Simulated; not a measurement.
# F on Pt(111): change of the work function

Wanted: Δφ(θ) for F/Pt(111), starting from the fcc site.

Main program and level: unnamed code; plane-wave DFT, PBE-D3(BJ), built-in PAW, in the first sound run; inputs show where later runs differ.

## Step 1: The structure

The cell holds 4 atoms: 4 Pt. Its edges and angles: a = 2.772 Å, b = 2.772 Å, c = 24.790 Å, α = 90.0°, β = 90.0°, γ = 60.0°. Vacuum lies along c.

## Step 2: The clean slab

The bare slab comes first, as the zero from which every change is counted. The two lowest layers are held at bulk places and the upper ones relax. The dipole correction removes the false field that a one-sided slab makes across the periodic vacuum, so each face gets a flat vacuum level of its own.

Input file input.yaml:

```yaml
crystal:
  lattice:
    - [2.7718585823, 0.0, 0.0]
    - [1.3859292911, 2.4004999479, 0.0]
    - [0.0, 0.0, 24.7896391657]
  atoms:
    - { symbol: Pt, position: [0.0, 0.0, 0.3630549013] }
    - { symbol: Pt, position: [0.3333333333, 0.3333333333, 0.4543516338] }
    - { symbol: Pt, position: [0.6666666667, 0.6666666667, 0.5456483662] }
    - { symbol: Pt, position: [0.0, 0.0, 0.6369450987] }
kpoints:
  mp_grid: { grid: [12, 12, 1] }
hamiltonian:
  xc: pbe
  dispersion: d3bj
scf:
  occupations: { method: fermi_dirac, width: 0.1 }
  convergence: { dr2_threshold: 1.0e-08 }
efield:
  axis: 3
  dipole_correction: true
  ramp_position: 0.97
  ramp_width: 0.06
relax:
  f_tol: 0.02
  max_steps: 60
  constraints: [{ sites: [0, 1] }]
output:
  write_potential: true
  write_density: true
  volumetric_format: npy
```

The run is started by

```sh
$ dft run input.yaml --threads 4 --pin off --max-ram 12288MiB --backend cpu --events-out ev --progress --plain --runs-dir out
```

Numbers of over 12 decimals in the logs are rounded to 6 here.

Log:

```text
Engine: dft, x86_64-unknown-linux-gnu
Pseudopotentials: kind: paw
Pseudopotential: Pt, paw, valence charge 18, recommended cutoff 420 eV (normal), Pt.paw
Functional definition: PBE
  parameter kappa = 0.804
  parameter beta = 0.066725
  exchange = pbe_x(kappa = kappa, mu = beta*pi^2/3)
  correlation = pbe_c(beta = beta)
Crystal: 4 atoms, lattice volume = 164.946 Å³
Basis set: ecut = 420 eV, 3263 PW (Γ), exchange–correlation on 40×40×360 points (8 copies of the dense FFT grid, shifted against one another)
Bands: 44, of which v1, the nominal top of the filled ones, is band 36 counted from 1 (35 counted from 0)
Symmetry: 6 space group operations
k-points: 19 of 144 (time reversal used)
Non-local potential: Pt, projectors of the file, l = 0: 3, l = 1: 2, l = 2: 2, l = 3: 1
PAW form: soft (Blöchl's): semilocal exchange-correlation on the pseudo side does not see the compensation charge
PAW one-centre angular grid: Pt, 590 points (default); XC on 64 Gauss nodes
Initial density: superposition of atomic densities (neutral atoms: chi_scale 0, normalization atom), corrected by the library's trained network
Initial wavefunctions: pseudopotential atomic-orbital guess
Functional: x = pbe(κ = 0.804, μ = 0.219515), c = pbe(β = 0.066725)
SCF iter   1: F=—  HF=-50093.309829 eV  |F-HF|=—  |Δ(HF+E_count)|=         —  Δρ=5.75e-3  dr2=3.09e-1  ethr=1.77e-3  p=0.000 e·Å  D=2.45e-13 V/Å  ΔV_dip=-0.00 eV  dr2_dipole=3.81e-7  V_vac-E_F(+/−)=5.23/5.23 eV  ⟨swp⟩=8.8  Hψ=3876  notcnv=0  defer=3
efield: sawtooth ramp at fractional position 0.9700 (set: `efield.ramp_position`, or a place that a band, a saddle search or an elastic batch's reference lends), width 0.0600; the density the first Hamiltonian is built on has a dipole p = 0.000 e·Å; the dipole correction subtracts the counter field D = 2.45e-13 V/Å, which shifts the + side's vacuum level by -0.00 eV against the − side's; the planar-averaged density in the ramp window peaks in size at 7.4e-6 e/Å³
preconditioner: auto → LDOS  [metal: Δε(μ)=0.021 eV  Ē_g=7.789 eV  σ=0.100 eV  W_gap=0.05  n_scr=18 (ndim 8)  ℏωp=18.3 eV  f_vac=0.582  D(μ)=6.47/eV (n_scr^D=38)  β→1.0]
SCF iter   2: F=—  HF=-50093.308213 eV  |F-HF|=—  |Δ(HF+E_count)|=   1.62e-3  Δρ=3.29e-3  dr2=3.42e-2  ethr=4.29e-4  p=-0.000 e·Å  D=-9.35e-6 V/Å  ΔV_dip=0.00 eV  dr2_dipole=9.83e-8  V_vac-E_F(+/−)=5.71/5.71 eV  ⟨swp⟩=2.5  Hψ=1067  notcnv=0  defer=17
SCF iter   3: F=—  HF=-50093.305561 eV  |F-HF|=—  |Δ(HF+E_count)|=   2.65e-3  Δρ=1.41e-3  dr2=2.98e-2  ethr=4.75e-5  p=0.000 e·Å  D=7.75e-6 V/Å  ΔV_dip=-0.00 eV  dr2_dipole=2.72e-8  V_vac-E_F(+/−)=5.60/5.60 eV  ⟨swp⟩=2.6  Hψ=1528  notcnv=0  defer=17
SCF iter   4: F=—  HF=-50093.303337 eV  |F-HF|=—  |Δ(HF+E_count)|=   2.22e-3  Δρ=6.04e-4  dr2=1.66e-3  ethr=4.14e-5  p=-0.000 e·Å  D=-5.49e-7 V/Å  ΔV_dip=0.00 eV  dr2_dipole=9.84e-11  V_vac-E_F(+/−)=5.69/5.69 eV  ⟨swp⟩=2.1  Hψ=1183  notcnv=0  defer=17
SCF iter   5: F=—  HF=-50093.303244 eV  |F-HF|=—  |Δ(HF+E_count)|=   9.30e-5  Δρ=2.71e-4  dr2=8.45e-5  ethr=2.30e-6  p=-0.000 e·Å  D=-3.79e-7 V/Å  ΔV_dip=0.00 eV  dr2_dipole=9.16e-10  V_vac-E_F(+/−)=5.68/5.68 eV  ⟨swp⟩=2.7  Hψ=1289  notcnv=0  defer=17
SCF iter   6: F=—  HF=-50093.303283 eV  |F-HF|=—  |Δ(HF+E_count)|=   3.86e-5  Δρ=4.16e-5  dr2=6.88e-6  ethr=1.17e-7  p=-0.000 e·Å  D=-3.58e-7 V/Å  ΔV_dip=0.00 eV  dr2_dipole=3.87e-10  V_vac-E_F(+/−)=5.66/5.66 eV  ⟨swp⟩=2.3  Hψ=1268  notcnv=0  defer=17
SCF iter   7: F=—  HF=-50093.303285 eV  |F-HF|=—  |Δ(HF+E_count)|=   2.69e-6  Δρ=1.19e-5  dr2=1.40e-7  ethr=9.56e-9  p=-0.000 e·Å  D=-6.46e-8 V/Å  ΔV_dip=0.00 eV  dr2_dipole=8.82e-11  V_vac-E_F(+/−)=5.66/5.66 eV  ⟨swp⟩=2.1  Hψ=1242  notcnv=0  defer=15
SCF iter   8: F=-50093.303286 eV  HF=-50093.303286 eV  |F-HF|=5.50e-8  |Δ(HF+E_count)|=   2.84e-7  Δρ=3.95e-6  dr2=8.82e-9  ethr=1.39e-11  p=0.000 e·Å  D=2.49e-9 V/Å  ΔV_dip=-0.00 eV  dr2_dipole=1.15e-11  V_vac-E_F(+/−)=5.66/5.66 eV  ⟨swp⟩=8.6  Hψ=6852  notcnv=0
SCF 1 converged in 8 iterations: F = -50093.303286 eV  dr2 = 8.82e-9
  greatest PAW one-centre occupation: 1.000 electrons in one spin orbital (limit 2), on the Pt atom at site 2 (counted from 0), in its partial waves of l = 0
relax step   1: F+E_penalty+E_count = -50093.30328559 eV  Δ(F+E_penalty+E_count) = +0.000e0 eV  max|allowed force component| = 3.048e-1 eV/Å  Δτ_max = 0.0000 Å  (8 SCF iters, accepted)
Initial density: handed on by an earlier stage of this run
Initial wavefunctions: those handed on with the density
iter 1 solved again at ethr=2.80e-4 eV; its pass at ethr=3.10e-3 eV (dr2=2.02e-1 eV) is discarded
SCF iter   1: F=—  HF=-50093.308737 eV  |F-HF|=—  |Δ(HF+E_count)|=         —  Δρ=5.32e-3  dr2=2.27e-1  ethr=2.80e-4  p=0.000 e·Å  D=3.92e-7 V/Å  ΔV_dip=-0.00 eV  dr2_dipole=7.88e-2  V_vac-E_F(+/−)=5.68/5.68 eV  ⟨swp⟩=1.7  Hψ=2806  notcnv=0  defer=18
efield: sawtooth ramp at fractional position 0.9700 (set: `efield.ramp_position`, or a place that a band, a saddle search or an elastic batch's reference lends), width 0.0600; the density the first Hamiltonian is built on has a dipole p = 0.000 e·Å; the dipole correction subtracts the counter field D = 3.92e-7 V/Å, which shifts the + side's vacuum level by -0.00 eV against the − side's; the planar-averaged density in the ramp window peaks in size at 2.4e-6 e/Å³
eigensolver tolerance schedule calibrated: the retry pair's looser diagonalisation under-reported the residual by θ = 0.11 (0.11/decade); ethr = c·dr2/N_el runs at the constant in force after the calibration composes with the one it found (an armed cap, an earlier calibration), c = 8.9e-2
preconditioner: auto → LDOS  [metal: Δε(μ)=0.026 eV  Ē_g=7.788 eV  σ=0.100 eV  W_gap=0.07  n_scr=18 (ndim 8)  ℏωp=18.3 eV  f_vac=0.579  D(μ)=6.60/eV (n_scr^D=50)  β→1.0]
SCF iter   2: F=—  HF=-50093.305906 eV  |F-HF|=—  |Δ(HF+E_count)|=   2.83e-3  Δρ=2.28e-3  dr2=3.79e-2  ethr=2.80e-4  p=0.001 e·Å  D=1.46e-3 V/Å  ΔV_dip=-0.04 eV  dr2_dipole=9.70e-3  V_vac-E_F(+/−)=5.62/5.66 eV  ⟨swp⟩=2.1  Hψ=1247  notcnv=0  defer=18
SCF iter   3: F=—  HF=-50093.303599 eV  |F-HF|=—  |Δ(HF+E_count)|=   2.31e-3  Δρ=1.57e-3  dr2=1.40e-2  ethr=4.71e-5  p=-0.004 e·Å  D=-4.71e-3 V/Å  ΔV_dip=0.12 eV  dr2_dipole=8.23e-6  V_vac-E_F(+/−)=5.77/5.66 eV  ⟨swp⟩=2.5  Hψ=1427  notcnv=0  defer=18
SCF iter   4: F=—  HF=-50093.301087 eV  |F-HF|=—  |Δ(HF+E_count)|=   2.51e-3  Δρ=3.34e-4  dr2=5.21e-4  ethr=1.75e-5  p=-0.002 e·Å  D=-1.68e-3 V/Å  ΔV_dip=0.04 eV  dr2_dipole=2.44e-5  V_vac-E_F(+/−)=5.70/5.66 eV  ⟨swp⟩=2.6  Hψ=1369  notcnv=0  defer=18
[...]
SCF iter   6: F=—  HF=-50093.308940 eV  |F-HF|=—  |Δ(HF+E_count)|=   8.65e-7  Δρ=5.96e-5  dr2=2.78e-5  ethr=1.53e-7  p=-0.001 e·Å  D=-6.10e-4 V/Å  ΔV_dip=0.02 eV  dr2_dipole=2.22e-8  V_vac-E_F(+/−)=5.68/5.66 eV  ⟨swp⟩=1.1  Hψ=819  notcnv=0  defer=18
SCF iter   7: F=—  HF=-50093.308942 eV  |F-HF|=—  |Δ(HF+E_count)|=   1.58e-6  Δρ=2.17e-5  dr2=3.70e-6  ethr=3.86e-8  p=-0.001 e·Å  D=-6.48e-4 V/Å  ΔV_dip=0.02 eV  dr2_dipole=9.00e-8  V_vac-E_F(+/−)=5.68/5.66 eV  ⟨swp⟩=1.1  Hψ=855  notcnv=0  defer=18
SCF iter   8: F=—  HF=-50093.308953 eV  |F-HF|=—  |Δ(HF+E_count)|=   1.07e-5  Δρ=7.46e-6  dr2=2.91e-7  ethr=5.13e-9  p=-0.001 e·Å  D=-6.27e-4 V/Å  ΔV_dip=0.02 eV  dr2_dipole=2.62e-9  V_vac-E_F(+/−)=5.68/5.66 eV  ⟨swp⟩=1.3  Hψ=873  notcnv=0  defer=18
SCF iter   9: F=—  HF=-50093.308953 eV  |F-HF|=—  |Δ(HF+E_count)|=   6.53e-8  Δρ=2.66e-6  dr2=1.70e-8  ethr=4.04e-10  p=-0.001 e·Å  D=-6.20e-4 V/Å  ΔV_dip=0.02 eV  dr2_dipole=1.48e-10  V_vac-E_F(+/−)=5.68/5.66 eV  ⟨swp⟩=2.0  Hψ=1221  notcnv=0  defer=18
SCF iter  10: F=-50093.308953 eV  HF=-50093.308953 eV  |F-HF|=4.33e-9  |Δ(HF+E_count)|=   1.00e-8  Δρ=7.51e-7  dr2=2.66e-9  ethr=1.39e-11  p=-0.001 e·Å  D=-6.18e-4 V/Å  ΔV_dip=0.02 eV  dr2_dipole=7.68e-11  V_vac-E_F(+/−)=5.68/5.66 eV  ⟨swp⟩=10.3  Hψ=5956  notcnv=0
SCF 3 converged in 10 iterations: F = -50093.308953 eV  dr2 = 2.66e-9
relax step   3: F+E_penalty+E_count = -50093.30895285 eV  Δ(F+E_penalty+E_count) = -5.667e-3 eV  max|allowed force component| = 2.320e-2 eV/Å  Δτ_max = 0.0351 Å  (10 SCF iters, accepted)
SCF iter   1: F=—  HF=-50093.309000 eV  |F-HF|=—  |Δ(HF+E_count)|=         —  Δρ=2.55e-4  dr2=4.61e-4  ethr=9.68e-6  p=-0.001 e·Å  D=-6.18e-4 V/Å  ΔV_dip=0.02 eV  dr2_dipole=1.53e-4  V_vac-E_F(+/−)=5.68/5.66 eV  ⟨swp⟩=2.0  Hψ=1296  notcnv=0  defer=18
efield: sawtooth ramp at fractional position 0.9700 (set: `efield.ramp_position`, or a place that a band, a saddle search or an elastic batch's reference lends), width 0.0600; the density the first Hamiltonian is built on has a dipole p = -0.001 e·Å; the dipole correction subtracts the counter field D = -6.18e-4 V/Å, which shifts the + side's vacuum level by +0.02 eV against the − side's; the planar-averaged density in the ramp window peaks in size at 1.3e-6 e/Å³
preconditioner: auto → LDOS  [metal: Δε(μ)=0.025 eV  Ē_g=7.821 eV  σ=0.100 eV  W_gap=0.06  n_scr=18 (ndim 8)  ℏωp=18.3 eV  f_vac=0.581  D(μ)=6.62/eV (n_scr^D=50)  β→1.0]
SCF iter   2: F=—  HF=-50093.308994 eV  |F-HF|=—  |Δ(HF+E_count)|=   6.47e-6  Δρ=1.13e-4  dr2=9.81e-5  ethr=6.40e-7  p=-0.000 e·Å  D=-4.91e-4 V/Å  ΔV_dip=0.01 eV  dr2_dipole=2.76e-5  V_vac-E_F(+/−)=5.67/5.66 eV  ⟨swp⟩=2.1  Hψ=1246  notcnv=0  defer=18
SCF iter   3: F=—  HF=-50093.308999 eV  |F-HF|=—  |Δ(HF+E_count)|=   5.12e-6  Δρ=1.20e-4  dr2=7.28e-5  ethr=1.36e-7  p=-0.001 e·Å  D=-9.28e-4 V/Å  ΔV_dip=0.02 eV  dr2_dipole=3.05e-6  V_vac-E_F(+/−)=5.68/5.66 eV  ⟨swp⟩=2.5  Hψ=1376  notcnv=0  defer=18
SCF iter   4: F=—  HF=-50093.308987 eV  |F-HF|=—  |Δ(HF+E_count)|=   1.17e-5  Δρ=1.73e-5  dr2=1.55e-6  ethr=1.01e-7  p=-0.001 e·Å  D=-6.77e-4 V/Å  ΔV_dip=0.02 eV  dr2_dipole=8.34e-8  V_vac-E_F(+/−)=5.68/5.66 eV  ⟨swp⟩=2.1  Hψ=1209  notcnv=0  defer=18
SCF iter   5: F=—  HF=-50093.308993 eV  |F-HF|=—  |Δ(HF+E_count)|=   5.57e-6  Δρ=8.53e-6  dr2=4.07e-7  ethr=2.15e-9  p=-0.001 e·Å  D=-6.85e-4 V/Å  ΔV_dip=0.02 eV  dr2_dipole=6.84e-9  V_vac-E_F(+/−)=5.68/5.66 eV  ⟨swp⟩=2.9  Hψ=1454  notcnv=0  defer=18
SCF iter   6: F=—  HF=-50093.308993 eV  |F-HF|=—  |Δ(HF+E_count)|=   3.58e-8  Δρ=4.27e-6  dr2=1.24e-7  ethr=5.66e-10  p=-0.001 e·Å  D=-6.80e-4 V/Å  ΔV_dip=0.02 eV  dr2_dipole=1.23e-10  V_vac-E_F(+/−)=5.68/5.66 eV  ⟨swp⟩=1.1  Hψ=820  notcnv=0  defer=18
SCF iter   7: F=—  HF=-50093.308993 eV  |F-HF|=—  |Δ(HF+E_count)|=   2.42e-8  Δρ=1.62e-6  dr2=2.64e-8  ethr=1.72e-10  p=-0.001 e·Å  D=-6.78e-4 V/Å  ΔV_dip=0.02 eV  dr2_dipole=1.75e-10  V_vac-E_F(+/−)=5.68/5.66 eV  ⟨swp⟩=1.1  Hψ=822  notcnv=0  defer=18
SCF iter   8: F=-50093.308993 eV  HF=-50093.308993 eV  |F-HF|=9.90e-10  |Δ(HF+E_count)|=   4.31e-9  Δρ=7.45e-7  dr2=2.79e-9  ethr=1.39e-11  p=-0.001 e·Å  D=-6.80e-4 V/Å  ΔV_dip=0.02 eV  dr2_dipole=1.51e-11  V_vac-E_F(+/−)=5.68/5.66 eV  ⟨swp⟩=9.6  Hψ=5530  notcnv=0
SCF 4 converged in 8 iterations: F = -50093.308993 eV  dr2 = 2.79e-9
relax step   4: F+E_penalty+E_count = -50093.30899296 eV  Δ(F+E_penalty+E_count) = -4.010e-5 eV  max|allowed force component| = 6.593e-4 eV/Å  Δτ_max = 0.0039 Å  (8 SCF iters, accepted)
NSCF: frozen V_eff on 19 k-points
the band table was solved once a step of the walk had ended and its energy, with any forces and stress, was formed, with the checks that follow a solve (4572 applications of the Hamiltonian). They found nothing against the state; the energy, forces and stress were not computed again (output.eigenvalues in the input reference)
WARN: The output density's exchange-correlation potential varies sharply where the density is thin. Do not read a vacuum level from v_tot or v_xc, or from such a field of the output density. On a cell that repeats whose density bears no net charge and no dipole along the vacuum's axis use v_es (v_loc + v_h of the components); under efield.dipole_correction with no amplitude use v_es + v_field, which holds any externa [...]
SCF converged after 8 iterations
Free energy (F): -50093.308993 eV
Harris-Foulkes:  -50093.308993 eV  (|F-HF|=9.90e-10)
Internal energy: -50093.093236 eV  (E = F + TS)
E sigma→0 (E₀):  -50093.201115 eV
Entropy (-TS):   -0.215756 eV (-53.939 meV/atom)
Fermi energy:    4.921349 eV
Dipole field:    D = -0.000674 V/Å  (p = -0.000614 e·Å, saw-weighted, corrected)
Work function:   Φ+ = 5.6770 eV   Φ− = 5.6603 eV
Levels:          The Fermi level and band energies are counted from a zero that moves with the ramp; work functions are not
--- Per-component energies (eV) ---
  E_band       = -1820.784494
  E_kinetic    = 2547.958550
  E_local      = -125491.288599  (includes V_loc(G=0)·N_el)
  E_nonlocal   = 800.168027
  E_hartree    = 61342.608488
  E_xc         = -1045.111479
  E_vxc        = -1208.504771  (∫ρ·V_xc dr)
  E_paw        = -37816.177382  (= ΣΔE_a)
  E_vpaw       = -1154.344410  (= ΣTr[D̂ρ^β])
  E_aug_tail   = 0.000800  (compensation charges beyond the density's cutoff)
  E_efield     = 0.000000  (sawtooth field / dipole correction)
  E_vefield    = 0.000455  (∫n·V_field dr)
  E_ewald      = 49571.058847
  E_disp       = -2.310488  (pairwise vdW)
  E_smearing   = -0.215756  (= −TS)
  E_closure    = 0.000000  (closes the sum)
  Σ components = -50093.308993   (vs F -50093.308993, Δ=0.00e0)
--- Forces (eV/Å), atoms counted from 1 ---
  atom   1  Pt     0.00000000    -0.00000000    -0.28250403
  atom   2  Pt     0.00000000     0.00000000     0.28342570
  atom   3  Pt    -0.00000000     0.00000000    -0.00065930
  atom   4  Pt    -0.00000000     0.00000000    -0.00025987
  max |Σ_I F_I| component: 2.51e-6 eV/Å
--- Band table (eV; the first three rows and the last of 19) ---
  k-point 0: bands = [... 32 lower, 3.3351, 3.7010, 3.7010, 4.4350, 4.4350, 4.4805, 4.9018, 4.9018, ... 4 higher]
  k-point 1: bands = [... 32 lower, 3.2167, 3.5589, 3.7194, 3.8366, 4.2546, 4.4292, 4.9136, 5.4286, ... 4 higher]
  k-point 2: bands = [... 32 lower, 3.0400, 3.1289, 3.4807, 3.7119, 4.4097, 4.6287, 4.9407, 6.4097, ... 4 higher]
  k-point 18: bands = [... 32 lower, 4.2494, 4.6184, 4.6367, 4.6436, 9.8281, 9.8816, 9.8849, 10.6480, ... 4 higher]
--- Relaxed structure (4 steps of the walk, 3 accepted, 0 SCFs on fresh bases) ---
  F+E_penalty+E_count = -50093.30899296 eV   max|allowed force component| = 6.593e-4 eV/Å
  atoms:
    - { symbol: Pt, position: [0.0, 0.0, 0.363055] }
    - { symbol: Pt, position: [0.333333, 0.333333, 0.454352] }
    - { symbol: Pt, position: [0.666667, 0.666667, 0.545589] }
    - { symbol: Pt, position: [6.004164445791101e-19, -3.0020822228955555e-19, 0.638516] }
```

Run time: 6.2 s. Hardware: 4 threads of Intel Xeon 6975P-C (Granite Rapids), shared host; peak memory 0.57 GiB; 23 s of CPU time.

The steps of the relaxation:

| step | energy less that of the first step (eV) | largest force component (eV/Å) |
| --- | --- | --- |
| 1 | 0.0000 | 0.3048 |
| 2 | 0.0022 | 0.3554 |
| 3 | -0.0057 | 0.0232 |
| 4 | -0.0057 | 0.0007 |

Relaxation step 2 was tried and not accepted.

The run keeps the 6 symmetry operations that it works with, so distortions that break them were not tested.

The atoms that moved most (Å):

| atom | dx | dy | dz | length |
| --- | --- | --- | --- | --- |
| Pt4 | 0.000 | 0.000 | 0.039 | 0.039 |

The relaxed structure:

```xyz
4
Lattice="2.7719 0.0000 0.0000 1.3859 2.4005 0.0000 0.0000 0.0000 24.7896" Properties=species:S:1:pos:R:3
Pt    0.0000    0.0000    9.0000
Pt    1.3859    0.8002   11.2632
Pt    2.7719    1.6003   13.5250
Pt    0.0000    0.0000   15.8286
```

Numbers from this step:

```
energy at zero smearing   : -50093.2011 eV
work function, upper face : 5.677 eV
dipole along the normal   : -6.14e-4 e·Å
```

Running mean over 2.263 Å of the planar mean; the ramp of the sawtooth is left out. Electron's electrostatic potential energy less the Fermi level against z:

| z (Å) | electron's electrostatic potential energy less the Fermi level (eV) |
| --- | --- |
| 3.5 | 5.66 |
| 4.0 | 5.66 |
| 4.5 | 5.66 |
| 5.0 | 5.66 |
| 5.5 | 5.65 |
| 6.0 | 5.60 |
| 6.5 | 5.41 |
| 7.0 | 4.59 |
| 7.5 | 1.19 |
| 8.0 | -4.98 |
| 8.5 | -9.97 |
| 9.0 | -11.6 |
| 9.5 | -12.0 |
| 10.0 | -12.1 |
| 10.5 | -12.1 |
| 11.0 | -12.2 |
| 11.5 | -12.3 |
| 12.0 | -12.3 |
| 12.5 | -12.3 |
| 13.0 | -12.3 |
| 13.5 | -12.2 |
| 14.0 | -11.9 |
| 14.5 | -11.6 |
| 15.0 | -11.6 |
| 15.5 | -11.7 |
| 16.0 | -11.3 |
| 16.5 | -8.61 |
| 17.0 | -2.73 |
| 17.5 | 2.83 |
| 18.0 | 5.03 |
| 18.5 | 5.52 |
| 19.0 | 5.64 |
| 19.5 | 5.67 |
| 20.0 | 5.67 |
| 20.5 | 5.68 |
| 21.0 | 5.68 |
| 21.5 | 5.68 |

The relaxation took 4 steps and lowered the energy by 0.0057 eV; the largest force on the free atoms ends at 6.6e-4 eV/Å.

The work function of the upper face is 5.68 eV.

(Part 1 of 5 ends here.)

[Logs are printed without paths, hosts, clocks, repeated set-up lines and the standing remarks that a program may print on its own settings, such as how far it seeks lower states.]

[Hosts, paths, dates, database ids (printed as entryN), source tags and the programs' standing remarks are cut or masked in the printed files.]

[Maps of the electrostatic potential energy from the program leave out the sawtooth potential of an applied field or a dipole correction, so their vacuum need not be flat; planar profiles and work functions include it.]
